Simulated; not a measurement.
# Random rock-salt alloy of NbC and TiC (64 atoms): cheaper and dearer calculations compared, part 3 of 3

Aim: see how far forces, energy and pressure of random rock-salt alloy of NbC and TiC (64 atoms) move when the settings change, and what each change costs. A setting counts as converged where the r.m.s. difference of forces stays under 1 % of the r.m.s. force.

Kohn-Sham DFT, PBE, PAW (set soft_2), plane waves.

The cell: 20 Nb, 32 C and 12 Ti. The host structure and its lattice constant were typed by rule, without a check against the phase diagram.

So far. Step 9 (Functional BLYP): Forces differ from the reference by 34 meV/Å r.m.s., 9.3 % of their size; the pressure by +9.7 GPa. Step 10 (Own harder PAW set (820 eV)): Forces differ from the reference by 0.30 meV/Å r.m.s., 0.083 % of their size. It took 5.7 min and 10 cycles; the reference's time can't be set against it, since the two runs asked for unlike analyses.

### Step 12. The reference in detail

With the settings judged, the reference run is read for its physics.

Length of the force by element:

```tsv
element	coordination	atoms	mean length of the force (eV/Å)	spread	least	most
C	all	32	0.631	0.235	0.141	1.08
Nb	all	20	0.586	0.282	0.171	1.39
Ti	all	12	0.472	0.130	0.240	0.689
```

Intrinsic-atomic-orbital charges by element:

```tsv
element	coordination	atoms	mean charge (e)	spread	least	most
C	all	32	-0.719	0.0373	-0.778	-0.635
Nb	all	20	0.643	0.008	0.622	0.655
Ti	all	12	0.845	0.0044	0.838	0.852
```

Charge against the make-up of the first shell:

```tsv
Nb neighbours of C	atoms	mean charge (e)
2	5	-0.774
3	9	-0.742
4	9	-0.712
5	7	-0.681
6	2	-0.638
```

States in the cell by windows of 1 eV, zero at the Fermi level; the larger projections on atomic orbitals stand beside the total:

```tsv
from (eV)	to (eV)	total	C p	Nb d	Ti d	C s
-14	-13	0.3	0.0	0.0	0.0	0.1
-13	-12	5.0	0.1	0.1	0.0	2.0
-12	-11	24.9	0.4	5.7	0.8	13.1
-11	-10	32.2	0.4	5.2	2.3	20.9
-10	-9	1.6	0.0	0.0	0.1	1.4
-9	-8	0.0	0.0	0.0	0.0	0.0
-8	-7	1.0	0.4	0.3	0.1	0.0
-7	-6	11.7	5.1	4.1	0.7	0.3
-6	-5	30.3	14.8	9.8	1.9	0.7
-5	-4	54.5	27.5	19.5	3.9	0.9
-4	-3	62.6	30.1	18.9	11.1	0.8
-3	-2	24.4	11.9	4.6	7.1	0.3
-2	-1	11.4	6.4	2.9	1.8	0.0
-1	0	17.0	5.3	7.4	3.7	0.1
0	1	25.7	5.7	10.4	8.5	0.5
1	2	51.9	8.5	19.8	21.9	0.7
```

The curve was stored every 0.10 eV, coarse against its broadening of 0.08 eV, so these counts are rough.

The stored curve holds about 277 of the 532 electrons; the rest, give or take the few that broadening carries across the Fermi level, lie in deeper levels below its range.

The levels nearest the highest filled one (over half full), pooled over k-points and spins:

```tsv
level less the highest filled one (eV)	occupation
-0.0262	1.54
-0.0206	1.45
-0.0167	1.39
-0.0119	1.30
-2.0e-4	1.08
0	1.07
0.0185	0.711
0.0299	0.519
0.0338	0.461
0.0423	0.352
0.0469	0.302
0.0487	0.284
```

Valence density in the ac plane at fractional y = 0.001, with atoms of Nb and C and Ti within 0.2 Å of it. It is the smooth field of the valence electrons, not physical close to the nuclei.

Values in units of 1e0 e/Å³, 13 rows by 16 columns, each cell a mean:
```
3.8 1.5 0.5 1.1 1.3 0.7 0.5 3.6 5.3 1.4 0.5 1.2 1.4 0.7 0.7 3.1
0.7 0.4 0.2 0.5 0.6 0.3 0.2 0.5 0.6 0.3 0.3 0.6 0.7 0.4 0.3 0.6
1.4 0.7 0.6 4.0 5.7 1.3 0.5 1.2 1.4 0.7 0.7 3.3 3.9 1.6 0.6 1.2
1.5 0.8 0.7 5.0 7.2 1.7 0.5 1.3 1.5 0.8 0.9 4.0 4.6 2.0 0.6 1.4
0.7 0.4 0.2 0.6 0.9 0.3 0.2 0.5 0.6 0.3 0.3 0.9 1.2 0.5 0.3 0.6
3.1 1.0 0.4 0.9 1.1 0.5 0.4 2.4 3.3 0.8 0.4 1.0 1.1 0.6 0.6 2.5
4.8 2.0 0.6 1.4 1.7 0.9 0.9 6.3 8.2 2.0 0.6 1.5 1.6 0.9 1.1 4.4
1.9 0.6 0.4 0.7 0.9 0.5 0.3 1.4 2.0 0.5 0.3 0.7 0.8 0.4 0.4 1.5
0.8 0.5 0.4 1.6 2.0 0.6 0.4 0.7 0.8 0.4 0.4 1.6 1.9 0.6 0.3 0.7
1.7 0.9 1.2 4.4 4.9 2.0 0.7 1.5 1.6 0.9 1.2 4.5 4.8 2.0 0.6 1.4
1.2 0.6 0.6 2.4 3.0 1.0 0.5 0.9 1.1 0.6 0.6 2.5 2.9 1.0 0.4 0.9
1.3 0.5 0.3 0.6 0.7 0.4 0.3 0.7 1.0 0.4 0.3 0.6 0.7 0.4 0.3 1.0
4.6 2.0 0.6 1.3 1.6 0.8 0.7 5.1 7.4 2.0 0.5 1.3 1.5 0.8 0.9 4.0
```
Columns run along a (8.8 Å), rows up along c (8.8 Å). Atoms in or near the plane, at fractional coordinates: Nb at (0.00, 0.00), C at (0.25, 0.00), Nb at (0.25, 0.25), C at (0.00, 0.25), Nb at (0.00, 0.50), C at (0.25, 0.50), Ti at (0.25, 0.75), C at (0.00, 0.75), Ti at (0.50, 0.00), C at (0.75, 0.00), Nb at (0.75, 0.25), C at (0.50, 0.25), Ti at (0.50, 0.50), C at (0.75, 0.50) and more.

Electrostatic potential energy in the ac plane at fractional y = 0.001, with atoms of Nb and C and Ti within 0.2 Å of it. With pseudopotentials it is smooth inside the atoms' cores, unlike the true potential.

Ten even steps from '_' (-66 eV) to '@' (17 eV), each cell a mean:
```
__::**@@@@++::==%%@@##++++++**%%@@##::::**@@%%==..
==++%%@@@@%%##%%@@@@@@##****##@@@@@@####@@@@@@##++
%%%%@@@@@@@@@@@@@@@@@@@@%%%%@@@@@@@@@@@@@@@@@@@@%%
@@@@@@@@@@%%####@@@@@@@@@@@@@@@@@@%%****##@@@@@@@@
++##@@@@##**++**##@@@@##++++%%@@%%++::..==##@@%%**
__==%%@@##++++++**%%@@++__::##@@##::____::**@@##::
::**@@@@##++++++**@@@@**::--%%@@##--____::##@@%%--
##@@@@@@%%******%%@@@@@@%%%%@@@@%%**==--**%%@@@@%%
@@@@@@@@@@@@%%@@@@@@@@@@@@@@@@@@@@@@%%%%@@@@@@@@@@
**##@@@@@@@@@@@@@@@@@@%%####%%@@@@@@@@@@@@@@@@%%**
..--##@@@@##++**@@@@%%**++++##@@@@%%++++%%@@%%++::
__..++%%%%--__--%%@@##++++++**%%@@**....**@@##--__
__::**@@@@++::==%%@@##++++++**%%@@##--::##@@%%==__
--++%%@@@@%%##%%@@@@%%##****##@@@@@@####@@@@@@##==
%%%%@@@@@@@@@@@@@@@@@@@@%%%%@@@@@@@@@@@@@@@@@@@@%%
@@@@@@@@%%##**##%%@@@@@@@@@@@@@@@@##****%%@@@@@@@@
++##@@@@**::..--**@@@@##++**@@@@##==....==%%@@@@**
__==%%%%==______==%%%%==__::##@@**::____::##@@##::
::++%%%%++..__..++%%@@++::--%%@@##--____--##@@%%==
##%%@@@@##==--++##@@@@%%##%%@@@@%%**====**%%@@@@%%
%%@@@@@@@@%%%%%%@@@@@@@@@@@@@@@@@@%%%%%%@@@@@@@@@@
**##%%@@@@@@%%@@@@@@@@%%####%%@@@@@@@@@@@@@@@@%%**
..--**@@@@##++**@@@@%%**++++**@@@@%%**++%%@@%%++::
__..++%%%%--__--%%@@##++++++**%%@@**....**@@%%==__
```
Columns run along a (8.8 Å; values clipped at the 3rd and 97th percentile), rows up along c (8.8 Å). Atoms in or near the plane, at fractional coordinates: Nb at (0.00, 0.00), C at (0.25, 0.00), Nb at (0.25, 0.25), C at (0.00, 0.25), Nb at (0.00, 0.50), C at (0.25, 0.50), Ti at (0.25, 0.75), C at (0.00, 0.75), Ti at (0.50, 0.00), C at (0.75, 0.00), Nb at (0.75, 0.25), C at (0.50, 0.25), Ti at (0.50, 0.50), C at (0.75, 0.50) and more.

Mean intrinsic-atomic-orbital charges: C -0.72, Nb +0.64, Ti +0.84 e. The charge on C changes by +0.032 e for each Nb neighbour that takes the place of another kind, on average.

### Step 13. Distances and neighbours

Bonds and neighbours are counted at the geometry of the runs.

Density 6.79 g/cm³, 10.77 Å³ an atom.

g(r), total and by pair (bins of 0.2 Å):

```tsv
r (Å)	total	C-C	C-Nb	C-Ti	Nb-Nb	Nb-Ti	Ti-Ti
2.10	1.96	0.00	3.63	4.38	0.00	0.00	0.00
2.30	3.31	0.00	6.90	6.20	0.00	0.00	0.00
2.50	0.00	0.00	0.00	0.00	0.00	0.00	0.00
2.70	0.00	0.00	0.00	0.00	0.00	0.00	0.00
2.90	0.00	0.00	0.00	0.00	0.00	0.00	0.00
3.10	5.24	10.48	0.00	0.00	10.28	10.66	10.11
3.30	0.04	0.05	0.00	0.00	0.13	0.11	0.00
3.50	0.00	0.00	0.00	0.00	0.00	0.00	0.00
3.70	0.44	0.00	0.99	0.70	0.00	0.00	0.00
3.90	1.90	0.00	3.69	3.98	0.00	0.00	0.00
4.10	0.00	0.00	0.00	0.00	0.00	0.00	0.00
4.30	0.32	0.87	0.00	0.00	0.36	0.24	0.99
4.50	1.00	1.77	0.00	0.00	2.31	2.33	1.75
4.70	0.00	0.00	0.00	0.00	0.00	0.00	0.00
4.90	4.15	0.00	8.32	8.33	0.00	0.00	0.00
5.10	0.06	0.00	0.14	0.11	0.00	0.00	0.00
5.30	1.29	2.63	0.00	0.00	2.47	2.77	1.84
5.50	2.23	4.39	0.00	0.00	4.46	4.42	4.91
5.70	0.00	0.00	0.00	0.00	0.00	0.00	0.00
5.90	0.00	0.00	0.00	0.00	0.00	0.00	0.00
6.10	0.05	0.10	0.00	0.00	0.11	0.15	0.00
6.30	1.27	2.54	0.00	0.00	2.28	2.90	1.95
6.50	0.58	0.00	1.15	1.18	0.00	0.00	0.00
6.70	2.35	0.00	4.71	4.69	0.00	0.00	0.00
6.90	1.55	2.95	0.00	0.00	3.21	3.23	3.45
7.10	0.56	1.27	0.00	0.00	0.94	1.09	0.61
7.30	1.90	0.00	3.81	3.81	0.00	0.00	0.00
7.50	0.03	0.05	0.02	0.03	0.00	0.00	0.07
```

Bonds by pair of elements; cutoffs follow the first minimum of g(r), held within bounds set by covalent radii, and pairs that aren't listed don't count as bonded:

```tsv
pair A-B	cutoff (Å)	bonds	mean length (Å)	spread (Å)	shortest (Å)	B about A	A about B
C-Nb	2.81	120	2.21	0.026	2.13	3.75	6
C-Ti	2.76	72	2.21	0.024	2.14	2.25	6
```

How many atoms have how many bonded neighbours:

```tsv
element	mean	6
C	6	32
Nb	6	20
Ti	6	12
```

First main peaks of g(r), for some of the pairs, lie near 3.12 Å (C-C), 2.21 Å (C-Nb), 2.21 Å (C-Ti), 3.12 Å (Nb-Nb), 3.12 Å (Nb-Ti) and 3.13 Å (Ti-Ti). With the cutoffs above, all C atoms have 6, all Nb atoms have 6 and all Ti atoms have 6 bonded neighbours.

A closer look about Nb63, which bears the longest force: 13 atoms, nearest first, numbered in the order of the input, with positions taken from that point.

```tsv
atom	x	y	z	distance (Å)	bonds	intrinsic-atomic-orbital charge (e)	Fx	Fy	Fz (eV/Å)
Nb63	0.00	0.00	0.00	0.00	6	0.65	-0.58	-1.18	0.43
C42	-0.01	2.16	0.00	2.16	6	-0.70	-0.33	0.34	-0.09
C32	2.18	-0.06	0.01	2.18	6	-0.68	0.37	-0.27	0.36
C52	0.00	-0.06	-2.18	2.18	6	-0.74	-0.45	-0.68	-0.70
C64	-2.21	-0.08	0.04	2.21	6	-0.74	-0.16	0.58	-0.39
C60	0.03	-0.07	2.22	2.23	6	-0.78	-0.08	-0.29	0.18
C58	-0.01	-2.28	0.04	2.28	6	-0.75	0.22	-0.29	-0.36
Nb45	0.01	2.14	2.19	3.07	6	0.64	-0.53	-0.33	0.50
Nb9	2.20	2.14	0.00	3.07	6	0.64	0.39	0.33	-0.34
Ti41	-2.21	2.15	-0.02	3.08	6	0.84	-0.15	-0.12	0.44
Nb37	-0.02	2.15	-2.21	3.08	6	0.62	0.17	0.12	-0.13
Nb19	2.17	-0.04	-2.21	3.10	6	0.65	0.55	-0.15	0.06
Ti51	-2.21	-0.09	-2.20	3.12	6	0.84	0.09	0.21	0.06
```

The column of bonds counts only the pairs C-Nb within 2.81 Å, C-Ti within 2.76 Å; other neighbours, such as metal atoms beside each other in a compound, aren't counted, and periodic images can show an atom twice.

### Step 14. Summary of results

```
free energy per atom        : -2017.3769 eV/atom
density                     : 6.786 g/cm³
pressure                    : 4.303 GPa
r.m.s. force component      : 0.3669 eV/Å
wall time of the 9 DFT runs : 22 min
```

What this shows: Tightening the reference moves its forces by 0.054 % with a cutoff of 500 eV and 39 % with the k-mesh 3×3×3, so it isn't converged in k-sampling. Of the other numerical variants, Γ point alone (61 %) lies over 1 %. Among the changes of functional, dispersion, potentials or spin set against this reference that can be judged, functional BLYP moves the forces most, by 34 meV/Å r.m.s. (9.3 %). Left aside here: spin polarised (0.013 meV/Å).

38 levels are partly filled, by over 2 % (on the run's k-points): at this level the cell shows no clear gap. With the cutoffs above, all C atoms have 6, all Nb atoms have 6 and all Ti atoms have 6 bonded neighbours.

**Limits.** In the spin-polarised runs the search for a state of lower energy was switched off. The geometry was built by rule, was displaced at random and isn't relaxed at this level: its force components are 0.37 eV/Å r.m.s. The pressure of 4.3 GPa belongs to a cell and atoms that aren't relaxed at this level.

Measured cost of this study's runs, whether or not they are used above (Ti3Nb5C8, 64 atoms), all on 4 threads of Arm Neoverse V1, shared host:

| run | level | k-mesh | cutoff | wall time |
| --- | --- | --- | --- | --- |
| SCF and DOS | PBE | 2×2×2 | 420 eV | 99 s |
| SCF and DOS | revPBE | 2×2×2 | 420 eV | 95 s |
| SCF and DOS | PBEsol | 2×2×2 | 420 eV | 90 s |
| SCF and DOS | PBE | 3×3×3 | 420 eV | 4.7 min |
| SCF and DOS | PBE | 2×2×2 | 500 eV | 2 min |
| SCF and DOS (altered settings) | PBE | 1×1×1 | 420 eV | 9.4 s |
| SCF and DOS | PBE, spin-polarised | 2×2×2 | 420 eV | 3.4 min |
| SCF and DOS | BLYP | 2×2×2 | 420 eV | 94 s |
| SCF and DOS | PBE | 2×2×2 | 820 eV | 5.7 min |

[Logs are printed without paths, hosts, clocks, repeated set-up lines and the standing remarks that a program may print on its own settings, such as how far it seeks lower states.]

[Hosts, paths, dates, database ids (printed as entryN), source tags and the programs' standing remarks are cut or masked in the printed files.]
